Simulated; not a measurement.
# WO2 (2H monolayer): the gap up the ladder of methods, part 2 of 2

Which level of theory is worth its cost for the gap of WO2 (2H monolayer)?

Density functionals, hybrids and G0W0, plane waves, PAW. Known limits of the many-body steps: not at the basis limit; coarse mesh for a sheet; no spin-orbit coupling.

So far. Step 4 (HSE06 on the 6×6×1 mesh): The gap stands +0.65 eV against PBEsol. Step 5 (PBE0 on the 6×6×1 mesh): The gap stands +1.33 eV against PBEsol.

In doubt: masses and optical values from hybrid runs of this build are listed as unsure (step 7), which bears on the screening that GW takes from such a start.

## 6. G0W0@PBEsol, 6×6×1 mesh, 372 empty bands, screening to 90 eV, PAW set soft_1 files

Now the one-shot GW correction: screening in the RPA, then the self-energy of the levels asked for. This step takes PAW set soft_1 files.

This step: G0W0 on PBEsol, plane waves, PAW; PAW set soft_1.

Input file input.yaml:

```yaml
crystal:
  lattice:
    - [2.8079840141, 0.0, 0.0]
    - [-1.4039920071, 2.4317854897, 0.0]
    - [0.0, 0.0, 28.1]
  atoms:
    - { symbol: W, position: [0.3333333333, 0.6666666667, 0.5] }
    - { symbol: O, position: [0.6666666667, 0.3333333333, 0.543690874] }
    - { symbol: O, position: [0.6666666667, 0.3333333333, 0.456309126] }
  periodic: [true, true, false]
kpoints:
  mp_grid: { grid: [6, 6, 1] }
hamiltonian:
  xc: pbesol
  pseudopotentials: { kind: paw, paw: { folder: soft_1 }, xc_functional: pbe }
scf:
  occupations: { method: fixed }
  convergence: { dr2_threshold: 1.0e-10 }
gw:
  n_empty_bands: 372
  ecut_chi: 90.0
  qp_bands: [v2, c2]
  qp_kpoints: band_edges
  screening: { model: contour_deformation }
```

Launch:

```console
> dft run input.yaml --threads 4 --pin off --max-ram 17510MiB --backend cpu --events-out ev --progress --plain --runs-dir out
```

Numbers of over 12 decimals in the logs are rounded to 6 here.

The program printed:

```text
[...]
Crystal: 3 atoms, lattice volume = 191.878 Å³
Basis set: ecut = 420 eV, 3777 PW (Γ)
Bands: 17, of which v1, the nominal top of the filled ones, is band 13 counted from 1 (12 counted from 0)
Symmetry: 12 space group operations
[...]
k-points: 7 of 36 (time reversal used)
[...]
1    15     -3.8695   -17.3237    -3.6501   -21.9422  0.7347    -2.8691    -2.9011  root
[...]
6    12    -10.3162   -26.6526     5.2339   -20.9560  0.6880   -10.7870   -10.7788  root
     6    13     -7.9495   -22.0519     1.3754   -20.4730  0.7465    -8.1539    -8.1530  root
     6    14     -4.8826   -17.3664    -3.5864   -21.8656  0.7502    -3.9456    -3.9698  root
     6    15     -1.7227   -17.1610    -5.8312   -24.0686  0.6968    -0.5929    -0.6464  root
[key lines of the parts left out:]
SCF converged after 11 iterations
Free energy (F): -11380.222976 eV
Fermi energy:    -6.316725 eV
```

Elapsed: 3.5 min, on 4 threads of Arm Neoverse N1, shared host; peak memory 2.5 GiB.

This step gave:

```yaml
bands_summed: 385
plane_waves_in_the_screening_matrix: 367
g0w0_gap_on_the_mesh: 2.537 eV
k_of_the_valence_top: 0, 0, 0
k_of_the_conduction_bottom: 0.3333, 0.3333, 0
starting_gap_on_the_mesh: 1.434 eV
least_direct_g0w0_gap_on_the_computed_points: 3.174 eV
```

The gap on the mesh goes from 1.43 eV to 2.54 eV, a correction of +1.10 eV. Between the two edge states, bare exchange in place of the xc potential would open the gap by 6.03 eV, and correlation takes back 4.92 eV.

## 7. G0W0@HSE06, 6×6×1 mesh, 172 empty bands, screening to 54 eV, PAW set soft_1 files

The same correction from a different start measures what one shot leaves open. Bands and cutoff are not those of the step before, so part of the change comes from them.

This step: G0W0 on HSE06, plane waves, PAW; PAW set soft_1.

input.yaml, the sections that differ from step 6:

```yaml
hamiltonian:
  xc: hse06
  pseudopotentials: { kind: paw, paw: { folder: soft_1 } }
scf:
  occupations: { method: fixed }
gw:
  n_empty_bands: 172
  ecut_chi: 54.0
  qp_bands: [v2, c2]
  qp_kpoints: band_edges
  screening: { model: contour_deformation }
# crystal, kpoints: as in step 6
```

The program printed:

```text
[...]
Crystal: 3 atoms, lattice volume = 191.878 Å³
Basis set: ecut = 420 eV, 3777 PW (Γ)
Bands: 17, of which v1, the nominal top of the filled ones, is band 13 counted from 1 (12 counted from 0)
Symmetry: 12 space group operations
[...]
k-points: 7 of 36 (time reversal used)
[...]
1    14     -4.0120   -17.6665    -3.2487   -21.9776  0.7777    -2.9276    -2.9496  root
     1    15     -3.6750   -17.0715    -3.2510   -21.3263  0.7752    -2.6505    -2.6712  root
[...]
6    12    -11.7007   -26.7302     4.8302   -22.3395  0.7329   -11.2653   -11.2612  root
     6    13     -8.6932   -21.8665     1.4622   -20.6552  0.7845    -8.4432    -8.4423  root
     6    14     -4.8769   -17.2567    -3.1016   -21.3543  0.7877    -3.8637    -3.8811  root
     6    15     -1.1602   -17.9307    -4.4958   -23.3088  0.7373    -0.2515    -0.2779  root
[key lines of the parts left out:]
Free energy (F): -11521.832274 eV
Fermi energy:    -6.959150 eV
```

Run time: 2.9 min. Hardware: 4 threads; peak memory 1.9 GiB; 10 min of CPU time.

Numbers from this step:

```yaml
bands_summed: 185
plane_waves_in_the_screening_matrix: 183
g0w0_gap_on_the_mesh: 2.829 eV
k_of_the_valence_top: 0, 0, 0
k_of_the_conduction_bottom: 0.3333, 0.3333, 0
starting_gap_on_the_mesh: 2.082 eV
least_direct_g0w0_gap_on_the_computed_points: 3.613 eV
```

Against the run with 6×6×1 mesh, 372 empty bands, screening to 90 eV, PAW set soft_1 files on PBEsol, the gap moves by +0.29 eV, while the start moved by +0.65 eV.

## 8. The ladder

Times are wall times on 4 threads of Arm Neoverse N1, shared host, good to a factor of about two. G0W0 rows are gaps on the mesh, lowered by the amount that the mesh misses the start's edges, a rough step that assumes the same correction there, and left as they are where G0W0 moved an edge. Each GW time includes its own self-consistent start, and the row with a band path holds that path's cost.

```
      level   mesh  empty bands, cutoff  gap (eV)  least direct gap (eV)     time
     PBEsol  9×9×1                    -      1.43                   1.96    5.5 s
 PBEsol+SOC  9×9×1                    -      1.42                   1.76     30 s
      HSE06  6×6×1                    -      2.08                   2.76     42 s
       PBE0  6×6×1                    -      2.76                   3.46     40 s
G0W0@PBEsol  6×6×1           372, 90 eV      2.54                      -  3.5 min
 G0W0@HSE06  6×6×1           172, 54 eV      2.83                      -  2.9 min
```

## 9. Summary of results

| Quantity | Value |
| --- | --- |
| PBEsol | 1.43 eV |
| PBEsol+SOC | 1.42 eV |
| HSE06 | 2.08 eV |
| PBE0 | 2.76 eV |
| G0W0@PBEsol | 2.54 eV (385 bands) |
| G0W0@HSE06 | 2.83 eV (185 bands) |
| how G0W0 is read | gap on the mesh, lowered by the amount that the mesh misses the start's edges, a rough step that assumes the same correction there |
| known limits | not at the basis limit; coarse mesh for a sheet; no spin-orbit coupling |

What this shows: The lowest rung within 0.25 eV of G0W0@PBEsol is PBE0 (2.76 eV), though that yardstick moves with the start of G0W0. Of the functionals, PBE0 lies nearest G0W0@PBEsol (+0.22 eV), at 0.19 times its time. The G0W0 values span 0.29 eV over their starting points, which themselves span 0.65 eV; the highest and lowest are at different counts of bands, so the spread is not like for like. PBE0 lies 0.68 eV above HSE06, from the long-range exchange that HSE06 screens away. Spin-orbit coupling changes the PBEsol gap by −0.02 eV; only rows marked SOC hold it. The G0W0 rows differ in bands and cutoff, so their differences hold a basis part of either sign. Bands and cutoff are finite, so the gap is not at the basis limit. The miss can reach some tenths of an eV and take either sign; the mesh is an error of its own. The mesh in the plane is coarse for a sheet; gap and any exciton binding can still move on denser ones.

[Paths, hosts, dates, memory and timing lines, banners, echoed tables and standing remarks are left out of the program output.]

[Logs are printed without paths, hosts, clocks, repeated set-up lines and the standing remarks that a program may print on its own settings, such as how far it seeks lower states.]

[Runs of the session that timed out or met a known fault of the program may be left out.]

[Cells called generated may have been cut or substituted from an entry of the Crystallography Open Database or the Materials Project.]

[Hosts, paths, dates, database ids (printed as entryN), source tags and the programs' standing remarks are cut or masked in the printed files.]
